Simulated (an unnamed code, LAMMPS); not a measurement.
# 47In2O3-53ZnO (mol %) with crystalline order left by the classical run (65 atoms): from LDA to hybrid functionals, part 2 of 4

What does exact exchange change in 47In2O3-53ZnO (mol %) with crystalline order left by the classical run (65 atoms)?

unnamed code; Kohn-Sham DFT, PBE, PAW (set soft_2), plane waves.

The cell: 18 In, 10 Zn and 37 O. The quench rate of 30 K/ps is orders of magnitude faster than experiment. The starting topology of bonds comes from the classical model. Sampling is at Γ alone, for a cell whose shortest periodic width is 10 Å.

So far. Step 3 (Plane-wave single point): The r.m.s. force component of 0.30 eV/Å and the pressure of 1.8 GPa set the scale for the differences below.

## 4. Functional HSE06

HSE06 mixes in a quarter of exact exchange at short range, which counters self-interaction, at a higher cost.

This step: Kohn-Sham DFT, HSE06, PAW (set soft_2), plane waves (unnamed code).

The input, input.yaml:

```yaml
crystal:
  lattice:
    - [9.52987, 0.0, 0.0]
    - [0.0, 9.52987, 0.0]
    - [0.0, 0.0, 9.52987]
  atoms:
    [... the 65 atom lines of step 3 ...]
kpoints:
  mp_grid: { grid: [1, 1, 1] }
hamiltonian:
  xc: hse06
scf:
  occupations: { method: fermi_dirac, width: 0.025 }
output:
  forces: true
  stress: true
  populations: true
  dos:
    method: { smearing: { sigma: 0.08 } }
    de: 0.1
    projected: { site_lists: { In: [In], O: [O], Zn: [Zn] } }
  eigenvalues: true
```

Run with:

```bash
$ dft run input.yaml --threads 4 --pin off --max-ram 8192MiB --backend cpu --events-out ev --progress --plain --runs-dir out
```

What it wrote:

```text
Warning: output.stress: scf.convergence.dr2_threshold = 1e-7 eV (the SCF's general default) is looser than the 1.6e-9 eV advised for a printed stress (1e-10 eV for each atom of the cell: 65, of which 16 are counted). What an SCF threshold leaves in a stress goes as its square root, and in the free energy as the threshold itself, and one threshold admits the most on a small cell: [...]
Warning: output.stress: scf.exx.energy_threshold = 1e-6 eV is looser than the 1.6e-7 eV advised for a stress under a hybrid functional (1e-8 eV for each atom of the cell: 65, of which 16 are counted). Every SCF of the exchange loop can meet its threshold on dr2 while the loop round them stops early: [...]
exact exchange: scf.exx.singularity resolves to wigner_seitz, which cuts the screened interaction at the faces of the exchange supercell's Wigner-Seitz cell, so that each pair interacts once, at the shortest of its separations (the periodic images that this leaves out come, [...]
[...]
Crystal: 65 atoms, lattice volume = 865.488 Å³
Basis set: ecut = 420 eV, 16879 PW (Γ), exchange–correlation on 128×128×128 points (8 copies of the dense FFT grid, shifted against one another)
Bands: 353, of which v1, the nominal top of the filled ones, is band 288 counted from 1 (287 counted from 0)
Symmetry: 1 space group operations
[...]
k-points: 1
[...]
SCF iter   1: F=—  HF=-154942.215949 eV  |F-HF|=—  |Δ(HF+E_count)|=         —  Δρ=2.84e-3  dr2=6.90e-2  ethr=1.77e-3  ⟨swp⟩=20.0  Hψ=1860  notcnv=8
[...]
SCF iter   3: F=—  HF=-154942.251007 eV  |F-HF|=—  |Δ(HF+E_count)|=   1.49e-2  Δρ=8.74e-4  dr2=5.37e-3  ethr=6.38e-7  ⟨swp⟩=7.0  Hψ=1853  notcnv=0  defer=3
eigensolver tolerance schedule calibrated: the retry pair's looser diagonalisation under-reported the residual by θ = 0.32 (0.25/decade); ethr = c·dr2/N_el runs at the constant in force after the calibration composes with the one it found (an armed cap, an earlier calibration), c = 1.6e-2
SCF iter   4: F=—  HF=-154942.251523 eV  |F-HF|=—  |Δ(HF+E_count)|=   5.16e-4  Δρ=4.03e-4  dr2=1.21e-3  ethr=1.52e-7  ⟨swp⟩=7.0  Hψ=1066  notcnv=0  defer=3
[...]
SCF iter   6: F=-154942.251550 eV  HF=-154942.251561 eV  |F-HF|=1.17e-5  |Δ(HF+E_count)|=   4.37e-5  Δρ=7.53e-5  dr2=3.75e-5  ethr=4.45e-9  ⟨swp⟩=5.0  Hψ=1041  notcnv=0
SCF 1 stopped early in 6 iterations: F = -154942.251550 eV  dr2 = 3.75e-5
[...]
Exchange kernel: α = 0.2500, screened, ω = 0.2079 Å⁻¹, Wigner–Seitz truncation, v(0) = 881.3576 eV·Å³, q-mesh 1×1×1, nearest image of the exchange supercell L = 9.53 Å, pair-density grid 48×48×48, without the augmentation charges, whose exchange is taken in its separable form (sized by the pseudopotential files, [...]
Frozen-core exchange: fock
SCF iter   1: F=—  HF=-155005.908955 eV  |F-HF|=—  |Δ(HF+E_count)|=         —  Δρ=1.62e-2  dr2=1.44e0  ethr=6.50e-8  ⟨swp⟩=20.0  Hψ=2339  notcnv=3
[...]
SCF iter   7: F=—  HF=-155005.770797 eV  |F-HF|=—  |Δ(HF+E_count)|=   1.22e-3  Δρ=1.28e-4  dr2=1.66e-4  ethr=6.50e-8  ⟨swp⟩=4.0  Hψ=956  notcnv=0
SCF iter   8: F=-155005.770753 eV  HF=-155005.770757 eV  |F-HF|=3.64e-6  |Δ(HF+E_count)|=   3.97e-5  Δρ=3.05e-5  dr2=1.91e-5  ethr=4.27e-9  ⟨swp⟩=4.0  Hψ=1094  notcnv=0
SCF 2 stopped early in 8 iterations: F = -155005.770753 eV  dr2 = 1.91e-5
  Residual-converged pass: ⟨swp⟩=3.0  Hψ=925  notcnv=0  max |occ|·‖R‖ = 4.3e-6 eV (tolerance 6.7e-6 eV)  dr2=1.91e-5  dr2_onsite=1.04e-6  max |Δocc| = 0.0e0
[...]
hybrid outer 1: dexx = +3.668e-1 eV, tail = 7.39e-4 eV
[...]
Frozen-core exchange: fock
SCF iter   1: F=—  HF=-155005.757360 eV  |F-HF|=—  |Δ(HF+E_count)|=         —  Δρ=9.37e-5  dr2=5.83e-5  ethr=6.42e-7  ⟨swp⟩=14.0  Hψ=857  notcnv=0
[...]
SCF iter   6: F=—  HF=-155005.757386 eV  |F-HF|=—  |Δ(HF+E_count)|=   3.63e-8  Δρ=1.15e-6  dr2=1.50e-8  ethr=3.19e-12  ⟨swp⟩=6.0  Hψ=1063  notcnv=0
SCF iter   7: F=-155005.757386 eV  HF=-155005.757386 eV  |F-HF|=1.75e-10  |Δ(HF+E_count)|=   2.85e-9  Δρ=2.82e-7  dr2=1.76e-9  ethr=2.80e-12 (applied; sched 1.00e-12)  ⟨swp⟩=3.0  Hψ=684  notcnv=0
SCF 3 converged in 7 iterations: F = -155005.757386 eV  dr2 = 1.76e-9
[...]
hybrid outer 2: dexx = +1.353e-5 eV, tail = 1.09e-7 eV, Δε = 3.03e-3 eV (about 4.77e-5 eV left of the loop's levels), ΔF = 7.29e-3 eV/Å (tail 1.09e-3)
[...]
Frozen-core exchange: fock
SCF iter   1: F=—  HF=-155005.757385 eV  |F-HF|=—  |Δ(HF+E_count)|=         —  Δρ=1.21e-6  dr2=7.37e-9  ethr=9.42e-11  ⟨swp⟩=20.0  Hψ=1076  notcnv=3
[...]
SCF iter   2: F=-155005.757385 eV  HF=-155005.757385 eV  |F-HF|=8.73e-10  |Δ(HF+E_count)|=  5.24e-10  Δρ=3.69e-7  dr2=1.13e-9  ethr=3.64e-12 (applied; sched 1.00e-12)  ⟨swp⟩=4.0  Hψ=889  notcnv=0
SCF 4 converged in 2 iterations: F = -155005.757385 eV  dr2 = 1.13e-9
[...]
hybrid SCF converged: 3 outer / 17 inner (+6 warm-up), last move |dexx| = 2.42e-9 eV, tail = 3.01e-9 eV
Stability not checked: this state was not tested for a lower state beside it, because the functional holds exact exchange (a hybrid, or Hartree-Fock), whose exchange loop this test does not read (fock_operator; see scf.lower_state_search)
Free energy (F): -155005.757385 eV
Frozen-core exchange: fock
[...]
Internal energy: -155005.757385 eV  (E = F + TS)
E sigma→0 (E₀):  -155005.757385 eV
Fermi energy:    7.559231 eV
[...]
Σ components = -155005.757385   (vs F -155005.757385, Δ=0.00e0)
--- Forces (eV/Å), atoms counted from 1 ---
  atom   1  In    -0.51245810     0.06788336    -0.26484802
  atom   2  In    -0.08830436     0.13912835    -0.02462694
  atom   3  In     0.18603365    -0.23372672     0.07940855
  atom   4  In     0.07914074    -0.02397482     0.18297218
[...]
atom  65  O      0.28719868     0.11273051     0.13073279
  max |Σ_I F_I| component: 6.98e-5 eV/Å
--- Stress (GPa, compression-positive) ---
       -3.457092      -3.179461      -3.312523
       -3.179461      -4.874350      -2.768382
       -3.312523      -2.768382      -4.558911
  P = ⅓ Tr σ = -4.2968 GPa (-42.968 kbar)
--- Band table (eV) ---
[...]
--- Löwdin populations: 65 sites ---
  site symbol       q [e]
     0     In     11.8523
     1     In     11.8678
     2     In     11.7169
[...]
64      O      6.8782
  spilling = 0.005128 (of n_electrons = 576.000000)
```

It took 3.8 min on 4 threads of Arm Neoverse V2, shared host; peak memory 2.6 GiB; 15 min of CPU time.

The program notes that the exchange threshold is loose for the stress and the SCF threshold is loose for the stress.

Forces differ from the reference by 103 meV/Å r.m.s., 35 % of their size; the pressure by -6.1 GPa and the gap by +1.6 eV. It took 3.8 min and 23 cycles; the reference's time can't be set against it, since the two runs asked for unlike analyses.

Read from the output:

* free energy: -155005.7574 eV
* free energy per atom: -2384.7040 eV/atom
* SCF cycles: 23
* pressure: -4.297 GPa
* r.m.s. force component: 0.2636 eV/Å
* longest force: 0.8558 eV/Å
* Fermi energy: 7.559 eV
* gap (highest filled to lowest empty level): 2.212 eV
* spilling of the projection: 0.005128

Length of the force by element and coordination:

```csv
element,coordination,atoms,mean length of the force (eV/Å),spread,least,most
In,all,18,0.403,0.156,0.167,0.703
In,4,4,0.488,0.149,0.309,0.703
In,5,2,0.479,0.0093,0.469,0.488
In,6,12,0.363,0.156,0.167,0.581
O,all,37,0.443,0.184,0.0554,0.856
O,3,9,0.307,0.217,0.0554,0.683
O,4,19,0.491,0.156,0.206,0.856
O,5,8,0.485,0.133,0.264,0.643
O,6,1,0.417,0,0.417,0.417
Zn,all,10,0.376,0.157,0.0559,0.646
Zn,4,2,0.618,0.0281,0.590,0.646
Zn,5,5,0.294,0.131,0.0559,0.441
Zn,6,3,0.352,0.0491,0.311,0.421
```

Löwdin charges by element and coordination (they lack the spilled electrons, 0.045 e an atom on average):

```csv
element,coordination,atoms,mean charge (e),spread,least,most
In,all,18,1.20,0.0541,1.12,1.31
In,4,4,1.28,0.0149,1.27,1.31
In,5,2,1.22,0.002,1.22,1.22
In,6,12,1.17,0.0363,1.12,1.24
O,all,37,-0.920,0.0649,-1.06,-0.806
O,3,9,-0.866,0.0553,-0.940,-0.806
O,4,19,-0.932,0.0517,-1.01,-0.860
O,5,8,-0.954,0.07,-1.06,-0.861
O,6,1,-0.905,0,-0.905,-0.905
Zn,all,10,1.53,0.006,1.52,1.54
Zn,4,2,1.53,0.01,1.52,1.54
Zn,5,5,1.53,0.0045,1.53,1.54
Zn,6,3,1.54,0.0028,1.53,1.54
```

Density of states as counts of states in windows of 1 eV (from the Fermi level), total and the larger projections:

```csv
from (eV),to (eV),total,O p,Zn d,In p,In s
-10,-8,0.0,0.0,0.0,0.0,0.0
-8,-7,62.3,8.6,50.4,0.7,1.7
-7,-6,48.4,7.8,37.0,0.5,2.2
-6,-5,33.8,20.0,5.4,2.3,3.6
-5,-4,30.0,21.2,1.9,2.9,1.2
-4,-3,36.5,29.9,1.3,3.3,0.3
-3,-2,54.9,48.8,1.5,2.3,0.2
-2,-1,55.8,51.4,1.8,0.6,0.1
-1,0,0.3,0.2,0.0,0.0,0.0
0,1,0.0,0.0,0.0,0.0,0.0
1,2,2.0,0.1,0.0,0.0,0.9
2,4,0.0,0.0,0.0,0.0,0.0
4,5,12.0,3.3,0.0,2.0,3.9
```

The curve was stored every 0.100 eV, coarse against its broadening of 0.08 eV, so these counts are rough.

Between -21 and -10 eV lie 254 more states.

The levels nearest the highest filled one (over half full), pooled over k-points and spins:

```csv
level less the highest filled one (eV),occupation
-0.198,2
-0.182,2
-0.113,2
-0.0483,2
-0.024,2
0,2
2.21,0
5.27,0
5.36,0
5.51,0
5.68,0
5.70,0
```

## 5. Functional r2SCAN (500 eV)

The meta-GGA r2SCAN uses the kinetic energy density as well as the density and its gradient. Besides, the cutoff goes from 420 to 500 eV.

This step: Kohn-Sham DFT, r2SCAN, PAW (set soft_2), plane waves (unnamed code).

Edit input.yaml of step 4 so:

```diff
@@ -10,3 +10,3 @@
 hamiltonian:
-  xc: hse06
+  xc: r2scan
 scf:
```

What it wrote:

```text
[...]
Crystal: 65 atoms, lattice volume = 865.488 Å³
Basis set: ecut = 500 eV, 21975 PW (Γ), exchange–correlation on 288×288×288 points (64 copies of the dense FFT grid, shifted against one another)
Bands: 353, of which v1, the nominal top of the filled ones, is band 288 counted from 1 (287 counted from 0)
Symmetry: 1 space group operations
[...]
k-points: 1
[...]
SCF iter   1: F=—  HF=-155313.935292 eV  |F-HF|=—  |Δ(HF+E_count)|=         —  Δρ=1.50e-2  dr2=1.27e0  dr2_τ=1.95e0  ethr=1.77e-3  ⟨swp⟩=6.0  Hψ=1372  notcnv=0  defer=16
[...]
SCF iter  10: F=—  HF=-155314.585942 eV  |F-HF|=—  |Δ(HF+E_count)|=   2.09e-7  Δρ=6.68e-6  dr2=2.93e-7  dr2_τ=3.64e-8  ethr=2.18e-10  ⟨swp⟩=2.0  Hψ=583  notcnv=0  defer=58
SCF iter  11: F=-155314.585942 eV  HF=-155314.585942 eV  |F-HF|=2.09e-8  |Δ(HF+E_count)|=   6.01e-8  Δρ=1.57e-6  dr2=2.79e-8  dr2_τ=1.46e-9  ethr=1.74e-11  ⟨swp⟩=12.0  Hψ=1815  notcnv=0
SCF 1 converged in 11 iterations: F = -155314.585942 eV  dr2 = 2.79e-8
[...]
SCF converged after 11 iterations
Free energy (F): -155314.585942 eV
[...]
Internal energy: -155314.585942 eV  (E = F + TS)
E sigma→0 (E₀):  -155314.585942 eV
Fermi energy:    7.845175 eV
[...]
Σ components = -155314.585942   (vs F -155314.585942, Δ=0.00e0)
--- Forces (eV/Å), atoms counted from 1 ---
  atom   1  In    -0.47148672     0.10944711    -0.23522804
  atom   2  In    -0.05819916     0.15933893    -0.00330384
  atom   3  In     0.16305474    -0.36045859     0.05436107
  atom   4  In     0.07165978    -0.00776745     0.15260730
[...]
atom  65  O      0.39235944     0.07454412     0.08783590
  max |Σ_I F_I| component: 6.56e-5 eV/Å
--- Stress (GPa, compression-positive) ---
       -3.089202      -2.899162      -3.109530
       -2.899163      -4.624596      -2.605303
       -3.109530      -2.605304      -4.284852
  P = ⅓ Tr σ = -3.9996 GPa (-39.996 kbar)
--- Band table (eV) ---
[...]
--- Löwdin populations: 65 sites ---
  site symbol       q [e]
     0     In     11.8601
     1     In     11.8768
     2     In     11.7401
[...]
64      O      6.8689
  spilling = 0.005032 (of n_electrons = 576.000000)
```

Elapsed: 34 s, on 4 threads; peak memory 2.4 GiB; 2.2 min of CPU time.

Forces differ from the reference by 56 meV/Å r.m.s., 19 % of their size; the pressure by -5.8 GPa and the gap by +0.50 eV. It took 34 s and 11 cycles; the reference's time can't be set against it, since the two runs asked for unlike analyses.

## 6. Functional LDA

LDA has no gradient correction and tends to overbind.

This step: Kohn-Sham DFT, LDA, PAW (set soft_2), plane waves (unnamed code).

Edit input.yaml of step 5 so:

```diff
@@ -10,3 +10,3 @@
 hamiltonian:
-  xc: r2scan
+  xc: lda
 scf:
```

What it wrote:

```text
[...]
Crystal: 65 atoms, lattice volume = 865.488 Å³
Basis set: ecut = 420 eV, 16879 PW (Γ)
Bands: 353, of which v1, the nominal top of the filled ones, is band 288 counted from 1 (287 counted from 0)
Symmetry: 1 space group operations
[...]
k-points: 1
[...]
SCF iter   1: F=—  HF=-151233.601975 eV  |F-HF|=—  |Δ(HF+E_count)|=         —  Δρ=1.88e-2  dr2=2.62e0  ethr=1.77e-3  ⟨swp⟩=6.0  Hψ=1486  notcnv=0  defer=12
[...]
SCF iter  11: F=—  HF=-151232.869394 eV  |F-HF|=—  |Δ(HF+E_count)|=   5.83e-8  Δρ=3.94e-6  dr2=1.80e-7  ethr=1.42e-10  ⟨swp⟩=2.0  Hψ=377  notcnv=0  defer=58
SCF iter  12: F=-151232.869394 eV  HF=-151232.869394 eV  |F-HF|=3.47e-8  |Δ(HF+E_count)|=   5.57e-8  Δρ=2.60e-6  dr2=6.08e-8  ethr=1.74e-11  ⟨swp⟩=11.0  Hψ=1688  notcnv=0
SCF 1 converged in 12 iterations: F = -151232.869394 eV  dr2 = 6.08e-8
[...]
SCF converged after 12 iterations
Free energy (F): -151232.869394 eV
[...]
Internal energy: -151232.869364 eV  (E = F + TS)
E sigma→0 (E₀):  -151232.869379 eV
Entropy (-TS):   -0.000030 eV (-0.000 meV/atom)
Fermi energy:    7.495275 eV
[...]
Σ components = -151232.869394   (vs F -151232.869394, Δ=0.00e0)
--- Forces (eV/Å), atoms counted from 1 ---
  atom   1  In    -0.48672635     0.10132909    -0.22542827
  atom   2  In    -0.07861424     0.16563731    -0.04289709
  atom   3  In     0.16383088    -0.19071771     0.05003714
  atom   4  In     0.08581083    -0.01714071     0.20515960
[...]
atom  65  O      0.44814084     0.09906669     0.03690559
  max |Σ_I F_I| component: 1.23e-4 eV/Å
--- Stress (GPa, compression-positive) ---
       -8.094124      -2.899601      -3.059797
       -2.899601      -9.125835      -2.442554
       -3.059797      -2.442554      -8.825611
  P = ⅓ Tr σ = -8.6819 GPa (-86.819 kbar)
--- Band table (eV) ---
[...]
--- Löwdin populations: 65 sites ---
  site symbol       q [e]
     0     In     12.0040
     1     In     12.0212
     2     In     11.8732
[...]
64      O      6.7853
  spilling = 0.005076 (of n_electrons = 576.000000)
```

It took 13 s on 4 threads; peak memory 1.1 GiB.

Forces differ from the reference by 117 meV/Å r.m.s., 40 % of their size; the pressure by -10 GPa and the gap by -0.11 eV.

## 7. Functional PBE0

PBE0 mixes in a quarter of exact exchange at all ranges.

This step: Kohn-Sham DFT, PBE0, PAW (set soft_2), plane waves (unnamed code).

Edit input.yaml of step 6 so:

```diff
@@ -10,3 +10,3 @@
 hamiltonian:
-  xc: lda
+  xc: pbe0
 scf:
```

What it wrote:

```text
[...]
Crystal: 65 atoms, lattice volume = 865.488 Å³
Basis set: ecut = 420 eV, 16879 PW (Γ), exchange–correlation on 128×128×128 points (8 copies of the dense FFT grid, shifted against one another)
Bands: 353, of which v1, the nominal top of the filled ones, is band 288 counted from 1 (287 counted from 0)
Symmetry: 1 space group operations
[...]
k-points: 1
[...]
SCF iter   1: F=—  HF=-154942.210931 eV  |F-HF|=—  |Δ(HF+E_count)|=         —  Δρ=2.82e-3  dr2=6.87e-2  ethr=1.77e-3  ⟨swp⟩=20.0  Hψ=1860  notcnv=8
[...]
SCF iter   6: F=-154942.246749 eV  HF=-154942.246763 eV  |F-HF|=1.35e-5  |Δ(HF+E_count)|=   4.52e-5  Δρ=7.67e-5  dr2=3.94e-5  ethr=4.30e-9  ⟨swp⟩=5.0  Hψ=1046  notcnv=0
SCF 1 stopped early in 6 iterations: F = -154942.246749 eV  dr2 = 3.94e-5
[...]
Frozen-core exchange: fock
SCF iter   1: F=—  HF=-154997.196644 eV  |F-HF|=—  |Δ(HF+E_count)|=         —  Δρ=1.50e-2  dr2=1.24e0  ethr=6.84e-8  ⟨swp⟩=20.0  Hψ=2313  notcnv=3
[...]
SCF iter   6: F=—  HF=-154997.232179 eV  |F-HF|=—  |Δ(HF+E_count)|=   2.42e-3  Δρ=4.51e-4  dr2=2.64e-3  ethr=6.84e-8  ⟨swp⟩=5.0  Hψ=1231  notcnv=0
SCF iter   7: F=-154997.231592 eV  HF=-154997.231630 eV  |F-HF|=3.82e-5  |Δ(HF+E_count)|=   5.49e-4  Δρ=7.40e-5  dr2=1.46e-4  ethr=5.43e-8  ⟨swp⟩=4.0  Hψ=928  notcnv=0
SCF 2 stopped early in 7 iterations: F = -154997.231592 eV  dr2 = 1.46e-4
[...]
hybrid outer 1: dexx = +5.011e-1 eV, tail = 9.99e-4 eV
Frozen-core exchange: fock
SCF iter   1: F=—  HF=-154997.219113 eV  |F-HF|=—  |Δ(HF+E_count)|=         —  Δρ=9.15e-5  dr2=4.74e-5  ethr=8.67e-7  ⟨swp⟩=11.0  Hψ=860  notcnv=0
[...]
SCF iter   7: F=—  HF=-154997.219153 eV  |F-HF|=—  |Δ(HF+E_count)|=   2.05e-8  Δρ=1.55e-6  dr2=2.02e-8  ethr=1.48e-12 (applied; sched 1.00e-12)  ⟨swp⟩=5.0  Hψ=935  notcnv=0
SCF iter   8: F=-154997.219153 eV  HF=-154997.219153 eV  |F-HF|=4.07e-10  |Δ(HF+E_count)|=   6.29e-9  Δρ=3.20e-7  dr2=5.40e-10  ethr=3.09e-12 (applied; sched 1.00e-12)  ⟨swp⟩=3.0  Hψ=739  notcnv=0
SCF 3 converged in 8 iterations: F = -154997.219153 eV  dr2 = 5.40e-10
[...]
Frozen-core exchange: fock
SCF iter   1: F=—  HF=-154997.219153 eV  |F-HF|=—  |Δ(HF+E_count)|=         —  Δρ=1.43e-6  dr2=1.06e-8  ethr=1.10e-10  ⟨swp⟩=20.0  Hψ=1036  notcnv=2
[...]
SCF iter   2: F=-154997.219153 eV  HF=-154997.219153 eV  |F-HF|=1.98e-9  |Δ(HF+E_count)|=   6.29e-9  Δρ=9.60e-7  dr2=3.46e-9  ethr=3.65e-12 (applied; sched 1.00e-12)  ⟨swp⟩=4.0  Hψ=873  notcnv=0
SCF 4 converged in 2 iterations: F = -154997.219153 eV  dr2 = 3.46e-9
[...]
Free energy (F): -154997.219153 eV
Frozen-core exchange: fock
[...]
Internal energy: -154997.219153 eV  (E = F + TS)
E sigma→0 (E₀):  -154997.219153 eV
Fermi energy:    7.523365 eV
[...]
Σ components = -154997.219153   (vs F -154997.219153, Δ=0.00e0)
--- Forces (eV/Å), atoms counted from 1 ---
  atom   1  In    -0.51193574     0.07009197    -0.26749268
  atom   2  In    -0.09056796     0.14094327    -0.02461614
  atom   3  In     0.18461441    -0.23547230     0.08003126
  atom   4  In     0.07726183    -0.02559717     0.17917793
[...]
atom  65  O      0.29036911     0.11419836     0.13035951
  max |Σ_I F_I| component: 7.89e-5 eV/Å
--- Stress (GPa, compression-positive) ---
       -3.596118      -3.176610      -3.317588
       -3.176610      -5.019290      -2.770848
       -3.317588      -2.770848      -4.707077
  P = ⅓ Tr σ = -4.4408 GPa (-44.408 kbar)
--- Band table (eV) ---
[...]
--- Löwdin populations: 65 sites ---
  site symbol       q [e]
     0     In     11.8518
     1     In     11.8673
     2     In     11.7174
[...]
64      O      6.8781
  spilling = 0.005129 (of n_electrons = 576.000000)
```

It took 4.1 min on 4 threads; peak memory 2.7 GiB.

Forces differ from the reference by 102 meV/Å r.m.s., 34 % of their size; the pressure by -6.2 GPa and the gap by +2.3 eV. It took 4.1 min and 23 cycles; the reference's time can't be set against it, since the two runs asked for unlike analyses.

(Part 2 of 4 ends here.)

[Logs are printed without paths, hosts, clocks, repeated set-up lines and the standing remarks that a program may print on its own settings, such as how far it seeks lower states.]

[Hosts, paths, dates, database ids (printed as entryN), source tags and the programs' standing remarks are cut or masked in the printed files.]
